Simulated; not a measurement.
**Ionisation potential and electron affinity of MoS2/WS2 (heterobilayer)**

Wanted: ionisation potential and electron affinity of MoS2/WS2 (heterobilayer) from density functionals and G0W0.

Calculated with an electronic-structure code; density functionals and G0W0, plane waves, PAW, Coulomb interaction cut off across the vacuum.

## Step 1: The starting structure

The cell holds 6 atoms: 1 Mo, 4 S and 1 W. Cell: a = 3.116 Å, b = 3.116 Å, c = 41.200 Å, α = 90.0°, β = 90.0°, γ = 120.0°. Regions: layer 1 (MoS2), 3 atoms (1 Mo and 2 S); layer 2 (WS2), 3 atoms (1 W and 2 S). Vacuum lies along c.

Coordinates:

```cif
data_structure
_symmetry_space_group_name_H-M 'P 1'
_symmetry_Int_Tables_number 1
_cell_length_a 3.1164
_cell_length_b 3.1164
_cell_length_c 41.2000
_cell_angle_alpha 90.000
_cell_angle_beta 90.000
_cell_angle_gamma 120.000
_cell_volume 346.52
loop_
_atom_site_label
_atom_site_type_symbol
_atom_site_fract_x
_atom_site_fract_y
_atom_site_fract_z
_atom_site_occupancy
Mo1 Mo 0.33333 0.66667 0.42848 1
S2 S 0.66667 0.33333 0.46640 1
S3 S 0.66667 0.33333 0.39055 1
W4 W 0.66667 0.33333 0.57124 1
S5 S 0.33333 0.66667 0.60945 1
S6 S 0.33333 0.66667 0.53305 1
```

The structure was relaxed with PBEsol-D3(BJ). The runs that relaxed it are not among those shown. Spin-orbit coupling is left out unless a step names it. The default PAW set here is soft_1. Its files were made with PBE; for other functionals the partial waves and projectors stay those of PBE. The Coulomb interaction is cut off across the vacuum.

## Step 2: PBEsol, 9×9×1 mesh

Levels along a band path, at the cheap level, show where the edges lie and whether the meshes to come will hold them.

This step: DFT, PBEsol, plane waves, PAW.

input.yaml reads:

```yaml
crystal:
  lattice:
    - [3.1163843718, 0.0, 0.0]
    - [-1.5581921859, 2.6988680339, 0.0]
    - [0.0, 0.0, 41.2]
  atoms:
    - { symbol: Mo, position: [0.3333333333, 0.6666666667, 0.4284835154] }
    - { symbol: S, position: [0.6666666667, 0.3333333333, 0.4664004256] }
    - { symbol: S, position: [0.6666666667, 0.3333333333, 0.3905485319] }
    - { symbol: W, position: [0.6666666667, 0.3333333333, 0.5712424273] }
    - { symbol: S, position: [0.3333333333, 0.6666666667, 0.6094514681] }
    - { symbol: S, position: [0.3333333333, 0.6666666667, 0.5330469004] }
  periodic: [true, true, false]
kpoints:
  mp_grid: { grid: [9, 9, 1] }
  band_path:
    path:
      - [0, 0, 0]
      - [0.5, 0, 0]
      - [0.3333333333333, 0.3333333333333, 0]
      - [0, 0, 0]
    npoints: 10
hamiltonian:
  xc: pbesol
  pseudopotentials: { kind: paw, paw: { folder: "./paw" } }
scf:
  occupations: { method: fermi_dirac, width: 0.02 }
  n_extra_bands: 6
output:
  eigenvalues: true
  write_density: true
  write_potential: true
  elf: true
  volumetric_format: npy
```

Run with:

```bash
dft run input.yaml --threads 3 --pin off --max-ram 92160MiB --backend cuda --events-out ev --progress --plain --runs-dir out --devices 1 --max-vram 13GiB
```

Numbers of over 12 decimals in the logs are rounded to 6 here.

The log of the run:

```text
Warning: <dir> the record states the generating functional pbe (its physics header spells it `PBE`), which answers neither for hamiltonian.xc's functional nor for the pbesol family's — results may be inconsistent (PPs are generated against a specific XC)
Warning: <dir> the record states the generating functional pbe (its physics header spells it `PBE`), which answers neither for hamiltonian.xc's functional nor for the pbesol family's — results may be inconsistent (PPs are generated against a specific XC)
Warning: <dir> the record states the generating functional pbe (its physics header spells it `PBE`), which answers neither for hamiltonian.xc's functional nor for the pbesol family's — results may be inconsistent (PPs are generated against a specific XC)
scf.n_extra_bands = 6 over 26 filled bands (N_el = 52.0): the run solves 32 bands
GPUs: using 1 of 1 available (devices: 1).
Engine: dft, x86_64-unknown-linux-gnu
Pseudopotentials: kind: paw
Pseudopotential: Mo, paw, valence charge 14, recommended cutoff 420 eV (normal), <dir>
Pseudopotential: S, paw, valence charge 6, recommended cutoff 420 eV (normal), <dir>
Pseudopotential: W, paw, valence charge 14, recommended cutoff 420 eV (normal), <dir>
Functional definition: PBEsol
  exchange = pbesol_x
  correlation = pbesol_c
device memory: the entry about to start is reckoned to put 3.0 GiB on a device that reports 61.1 GiB free (of which the cap on the GPU budget leaves the run 13.0 GiB)
GPU FFT provider: cuFFT
GPU libraries: cuBLAS 13.8.2, cuFFT 12.4.0, cuSOLVER 12.3.4
Crystal: 6 atoms, lattice volume = 346.521 Å³
Basis set: ecut = 420 eV, 6725 PW (Γ)
Bands: 32, of which v1, the nominal top of the filled ones, is band 26 counted from 1 (25 counted from 0)
Symmetry: 6 space group operations
Space group: P3m1 (ITA 156), of the structure as read, at distance tolerance 7.0e-5 Å
k-points: 12 of 81 (time reversal used)
Non-local potential: Mo, projectors of the file, l = 0: 3, l = 1: 2, l = 2: 2, l = 3: 1
Non-local potential: S, projectors of the file, l = 0: 2, l = 1: 2, l = 2: 1
Non-local potential: W, projectors of the file, l = 0: 3, l = 1: 2, l = 2: 2, l = 3: 1
PAW form: soft (Blöchl's): semilocal exchange-correlation on the pseudo side does not see the compensation charge
PAW frozen core: Mo, regenerated for the run's functional, and the local potential with it (the file was generated under x = pbe(κ = 0.804, μ = 0.219515), c = pbe(β = 0.066725))
PAW frozen core: S, regenerated for the run's functional, and the local potential with it (the file was generated under x = pbe(κ = 0.804, μ = 0.219515), c = pbe(β = 0.066725))
PAW frozen core: W, regenerated for the run's functional, and the local potential with it (the file was generated under x = pbe(κ = 0.804, μ = 0.219515), c = pbe(β = 0.066725))
PAW one-centre angular grid: Mo, 590 points (default); XC on 64 Gauss nodes
PAW one-centre angular grid: S, 110 points (default); XC on 64 Gauss nodes
PAW one-centre angular grid: W, 590 points (default); XC on 64 Gauss nodes
Initial wavefunctions: pseudopotential atomic-orbital guess
GPU buffer pool allocated for 165888 grid points (all kernels)
GPU transforms: local potential and band sums: pruned to the plane-wave sphere, on 24×24×288
Functional: x = pbesol(κ = 0.804, μ = 0.123457), c = pbesol(β = 0.046)
SCF iter   1: F=—  HF=-18702.022077 eV  |F-HF|=—  |Δ(HF+E_count)|=         —  Δρ=3.76e-2  dr2=6.79e0  ethr=3.10e-3  ⟨swp⟩=19.1  Hψ=3602  notcnv=0
preconditioner: auto → Resta (q_TF=auto, 1.989 Å⁻¹)  ε∞=2.9  [insulator: Δε(μ)=1.044 eV  Ē_g=8.797 eV  σ=0.020 eV  W_gap=1.00  n_scr=26 (ndim 8)  ℏωp=12.0 eV  f_vac=0.688  D(μ)=0.00/eV (n_scr^D=0)  ε∞_Penn≈2.9  vacuum switching on, ρ_ref=5.6e-3 e/Å³]
SCF iter   2: F=—  HF=-18700.825210 eV  |F-HF|=—  |Δ(HF+E_count)|=    1.20e0  Δρ=2.07e-2  dr2=4.19e0  ethr=3.10e-3  ⟨swp⟩=4.6  Hψ=1131  notcnv=0  defer=12
preconditioner: auto → LDOS  [insulator: Δε(μ)=0.095 eV  Ē_g=8.097 eV  σ=0.020 eV  W_gap=0.82  n_scr=26 (ndim 8)  ℏωp=12.0 eV  f_vac=0.689  D(μ)=0.27/eV (n_scr^D=4)  ε∞_Penn≈3.2  β→1.0]
SCF iter   3: F=—  HF=-18700.587235 eV  |F-HF|=—  |Δ(HF+E_count)|=   2.38e-1  Δρ=1.23e-2  dr2=2.36e0  ethr=3.10e-3  ⟨swp⟩=5.1  Hψ=1060  notcnv=0  defer=12
SCF iter   4: F=—  HF=-18700.442907 eV  |F-HF|=—  |Δ(HF+E_count)|=   1.44e-1  Δρ=8.17e-3  dr2=2.50e0  ethr=3.10e-3  ⟨swp⟩=4.3  Hψ=774  notcnv=0  defer=12
SCF iter   5: F=—  HF=-18700.223235 eV  |F-HF|=—  |Δ(HF+E_count)|=   2.20e-1  Δρ=3.32e-3  dr2=1.13e-1  ethr=3.10e-3  ⟨swp⟩=3.8  Hψ=649  notcnv=0
SCF iter   6: F=—  HF=-18700.245645 eV  |F-HF|=—  |Δ(HF+E_count)|=   2.24e-2  Δρ=3.20e-3  dr2=2.16e-1  ethr=2.17e-4  ⟨swp⟩=4.2  Hψ=916  notcnv=0  defer=24
SCF iter   7: F=—  HF=-18700.226858 eV  |F-HF|=—  |Δ(HF+E_count)|=   1.88e-2  Δρ=1.54e-3  dr2=5.39e-2  ethr=2.17e-4  ⟨swp⟩=5.3  Hψ=1293  notcnv=0
SCF iter   8: F=—  HF=-18700.220990 eV  |F-HF|=—  |Δ(HF+E_count)|=   5.87e-3  Δρ=6.93e-4  dr2=6.68e-3  ethr=1.04e-4  ⟨swp⟩=4.2  Hψ=712  notcnv=0
SCF iter   9: F=—  HF=-18700.220163 eV  |F-HF|=—  |Δ(HF+E_count)|=   8.27e-4  Δρ=2.21e-4  dr2=2.41e-4  ethr=1.28e-5  ⟨swp⟩=3.2  Hψ=857  notcnv=0
SCF iter  10: F=—  HF=-18700.220189 eV  |F-HF|=—  |Δ(HF+E_count)|=   2.63e-5  Δρ=9.32e-5  dr2=3.31e-5  ethr=4.63e-7  ⟨swp⟩=3.7  Hψ=978  notcnv=0  defer=4
SCF iter  11: F=—  HF=-18700.220521 eV  |F-HF|=—  |Δ(HF+E_count)|=   3.32e-4  Δρ=2.97e-5  dr2=1.05e-5  ethr=6.36e-8  ⟨swp⟩=3.1  Hψ=795  notcnv=0  defer=4
SCF iter  12: F=—  HF=-18700.220520 eV  |F-HF|=—  |Δ(HF+E_count)|=   1.18e-6  Δρ=9.08e-6  dr2=6.60e-7  ethr=2.03e-8  ⟨swp⟩=2.9  Hψ=708  notcnv=0  defer=4
SCF iter  13: F=—  HF=-18700.220520 eV  |F-HF|=—  |Δ(HF+E_count)|=   4.19e-8  Δρ=4.37e-6  dr2=4.20e-7  ethr=1.27e-9  ⟨swp⟩=3.6  Hψ=839  notcnv=0  defer=4
SCF iter  14: F=—  HF=-18700.220520 eV  |F-HF|=—  |Δ(HF+E_count)|=   6.36e-9  Δρ=2.96e-6  dr2=1.49e-7  ethr=8.08e-10  ⟨swp⟩=3.0  Hψ=643  notcnv=0  defer=4
SCF iter  15: F=-18700.220520 eV  HF=-18700.220520 eV  |F-HF|=4.50e-8  |Δ(HF+E_count)|=   6.75e-9  Δρ=1.30e-6  dr2=4.87e-8  ethr=1.92e-10  ⟨swp⟩=9.6  Hψ=1306  notcnv=0
SCF 1 converged in 15 iterations: F = -18700.220520 eV  dr2 = 4.87e-8
[...]
device memory: the entry about to start is reckoned to put 3.9 GiB on a device that reports 54.3 GiB free (of which the cap on the GPU budget leaves the run 13.0 GiB)
NSCF: frozen V_eff on 31 k-points
WARN: The output density's exchange-correlation potential varies sharply where the density is thin. Do not read a vacuum level from v_tot or v_xc, or from such a field of the output density. On a cell that repeats whose density bears no net charge and no dipole along the vacuum's axis use v_es (v_loc + v_h of the components); under efield.dipole_correction with no amplitude use v_es + v_field, which holds any externa [...]
SCF converged after 15 iterations
Free energy (F): -18700.220520 eV
Harris-Foulkes:  -18700.220520 eV  (|F-HF|=4.50e-8)
Internal energy: -18700.220520 eV  (E = F + TS)
E sigma→0 (E₀):  -18700.220520 eV
Fermi energy:    -4.680051 eV
--- Per-component energies (eV) ---
  E_band       = -1200.479747
  E_kinetic    = 1273.131213
  E_local      = -196547.632446  (includes V_loc(G=0)·N_el)
  E_nonlocal   = 266.173106
  E_hartree    = 97478.106530
  E_xc         = -796.186336
  E_vxc        = -784.678267  (∫ρ·V_xc dr)
  E_paw        = -13974.555010  (= ΣΔE_a)
  E_vpaw       = -363.671006  (= ΣTr[D̂ρ^β])
  E_aug_tail   = 0.000194  (compensation charges beyond the density's cutoff)
  E_ewald      = 93600.063273
  E_core_change = 0.678955  (= ΣΔE_core)
  E_smearing   = -0.000000  (= −TS)
  E_closure    = 0.000000  (closes the sum)
  Σ components = -18700.220520   (vs F -18700.220520, Δ=0.00e0)
--- Band table (eV; the first three rows and the last of 12) ---
  k-point 0: bands = [... 22 lower, -7.2437, -7.2437, -6.2355, -5.2400, -2.9896, -2.9896, -2.7684, -2.7684, ... 2 higher]
  k-point 1: bands = [... 22 lower, -7.2082, -6.8005, -6.2578, -5.5922, -3.1959, -3.1485, -2.9889, -2.9428, ... 2 higher]
  k-point 2: bands = [... 22 lower, -7.4691, -7.0089, -6.6017, -6.4972, -3.7639, -3.3773, -3.2893, -3.0043, ... 2 higher]
  k-point 11: bands = [... 22 lower, -8.0957, -8.0917, -5.9677, -5.7251, -4.0223, -3.6655, -3.2101, -2.2881, ... 2 higher]
```

The job ended after 17 s (1 × NVIDIA H100 80GB HBM3 (shared by 6 runs) with 3 threads of AMD EPYC 7R13 (Zen 3), shared host; peak memory 1 GiB; 7.8 s of CPU time).

Reading the cycles: dr2 is the Hartree energy of the density residual (eV), the measure of convergence; HF is the Harris–Foulkes estimate of the energy, which meets the free energy F at convergence.

This step gave:

- filled bands: 26
- gap: 1.080 eV
- valence top at: Γ
- conduction bottom at: k = (0.167, 0.167, 0.000)
- least direct gap: 1.703 eV
- cell height: 41.20 Å
- thickness between outer atoms: 9.019 Å
- ionisation potential (top face): 5.214 eV
- electron affinity (top face): 4.134 eV

The gap is indirect, with the least direct gap 0.62 eV higher.

Planar mean of the electrostatic potential energy against height above the sheet's middle:

| height above the sheet's middle (Å) | planar mean of the electrostatic potential energy (eV) |
| --- | --- |
| -11.0 | 0.0263 |
| -10.5 | 0.0263 |
| -10.0 | 0.0264 |
| -9.5 | 0.0263 |
| -9.0 | 0.0262 |
| -8.5 | 0.0260 |
| -8.0 | 0.0253 |
| -7.5 | 0.0214 |
| -7.0 | 0.00470 |
| -6.5 | -0.0745 |
| -6.0 | -0.450 |
| -5.5 | -2.37 |
| -5.0 | -10.2 |
| -4.5 | -14.7 |
| -4.0 | -13.2 |
| -3.5 | -16.7 |
| -3.0 | -24.4 |
| -2.5 | -19.0 |
| -2.0 | -12.5 |
| -1.5 | -14.9 |
| -1.0 | -12.1 |
| -0.5 | -3.50 |
| 0.0 | -1.32 |
| 0.5 | -3.77 |
| 1.0 | -12.4 |
| 1.5 | -14.9 |
| 2.0 | -12.7 |
| 2.5 | -18.0 |
| 3.0 | -21.0 |
| 3.5 | -16.1 |
| 4.0 | -13.4 |
| 4.5 | -14.8 |
| 5.0 | -10.2 |
| 5.5 | -2.41 |
| 6.0 | -0.499 |
| 6.5 | -0.126 |
| 7.0 | -0.0479 |
| 7.5 | -0.0313 |
| 8.0 | -0.0274 |
| 8.5 | -0.0267 |
| 9.0 | -0.0266 |
| 9.5 | -0.0264 |
| 10.0 | -0.0264 |
| 10.5 | -0.0265 |
| 11.0 | -0.0265 |

## Step 3: HSE06, 9×9×1 mesh

HSE06 mixes in a quarter of exact exchange at short range. Exchange couples all pairs of k points, which makes a full band path dear, so levels are read on the mesh and at chosen points.

This step: DFT, HSE06, plane waves, PAW.

input.yaml, as its differences from that of step 2:

```diff
@@ -17,12 +17,12 @@
     path:
-      - [0, 0, 0]
-      - [0.5, 0, 0]
-      - [0.3333333333333, 0.3333333333333, 0]
-      - [0, 0, 0]
-    npoints: 10
+      - [0.0, 0.0, 0.0]
+      - [0.5, 0.0, 0.0]
+      - [0.3333333333, 0.3333333333, 0.0]
+      - [0.1666666667, 0.1666666667, 0.0]
+    npoints: 1
 hamiltonian:
-  xc: pbesol
+  xc: hse06
   pseudopotentials: { kind: paw, paw: { folder: "./paw" } }
 scf:
-  occupations: { method: fermi_dirac, width: 0.02 }
+  occupations: { method: fixed }
   n_extra_bands: 6
@@ -30,5 +30 @@
   eigenvalues: true
-  write_density: true
-  write_potential: true
-  elf: true
-  volumetric_format: npy
```

The log of the run:

```text
[...]
GPUs: using 1 of 1 available (devices: 1).
[...]
davidson cushion auto → on  (no smearing: the cushion is to keep the highest requested band from converging to the state above it; pin scf.eigensolver.cushion to override)
[...]
GPU FFT provider: cuFFT
GPU libraries: cuBLAS 13.8.2, cuFFT 12.4.0, cuSOLVER 12.3.4
Crystal: 6 atoms, lattice volume = 346.521 Å³
Basis set: ecut = 420 eV, 6725 PW (Γ)
Bands: 32, of which v1, the nominal top of the filled ones, is band 26 counted from 1 (25 counted from 0)
Symmetry: 6 space group operations
[...]
k-points: 12 of 81 (time reversal used)
[...]
GPU buffer pool allocated for 165888 grid points (all kernels)
[...]
iter 1 solved again at ethr=1.38e-2 eV; its pass at ethr=1.00e-1 eV (dr2=7.19e0 eV) is discarded
[...]
NSCF: frozen V_eff on 4 k-points
hybrid SCF converged: 2 outer / 14 inner (+14 warm-up), last move |dexx| = 3.07e-6 eV, tail = 8.15e-8 eV
Stability not checked: this state was not tested for a lower state beside it, because the functional holds exact exchange (a hybrid, or Hartree-Fock), whose exchange loop this test does not read (fock_operator; see scf.lower_state_search)
Free energy (F): -18960.221203 eV
Frozen-core exchange: fock
[...]
Internal energy: -18960.221203 eV  (E = F + TS)
E sigma→0 (E₀):  -18960.221203 eV
Fermi energy:    -5.620645 eV
[...]
--- Band table (eV; the first three rows and the last of 12) ---
  k-point 0: bands = [... 22 lower, -7.8222, -7.8222, -6.6794, -5.6206, -2.6489, -2.6489, -2.4441, -2.4441, ... 2 higher]
  k-point 1: bands = [... 22 lower, -7.8328, -7.4276, -6.7211, -6.0054, -2.8899, -2.8120, -2.6981, -2.6297, ... 2 higher]
  k-point 2: bands = [... 22 lower, -8.1649, -7.6779, -7.1170, -6.9819, -3.5124, -3.1243, -2.9925, -2.7085, ... 2 higher]
  k-point 11: bands = [... 22 lower, -8.9081, -8.8980, -6.3493, -6.0761, -3.9171, -3.4884, -2.8038, -1.8101, ... 2 higher]
  the weakly bound empty levels are not read free of the cell's end (exact_exchange)
```

Elapsed: 59 s, on 1 × NVIDIA H100 80GB HBM3 (shared by 6 runs) with 3 threads; peak memory 1.9 GiB.

Numbers from this step:

```
gap                             : 1.679 eV
valence top at                  : Γ
conduction bottom at            : k = (0.167, 0.167, 0.000)
least direct gap                : 2.159 eV
cell height                     : 41.20 Å
thickness between outer atoms   : 9.019 Å
ionisation potential (top face) : 5.599 eV
electron affinity (top face)    : 3.920 eV
exact-exchange fraction         : 0.25
```

The gap stands +0.60 eV against PBEsol.

(Continued in part 2 of 2.)

[Paths, hosts, dates, memory and timing lines, banners, echoed tables and standing remarks are left out of the program output.]

[Logs are printed without paths, hosts, clocks, repeated set-up lines and the standing remarks that a program may print on its own settings, such as how far it seeks lower states.]

[Runs of the session that timed out or met a known fault of the program may be left out.]

[Cells called generated may have been cut or substituted from an entry of the Crystallography Open Database or the Materials Project.]

[Hosts, paths, dates, database ids (printed as entryN), source tags and the programs' standing remarks are cut or masked in the printed files.]
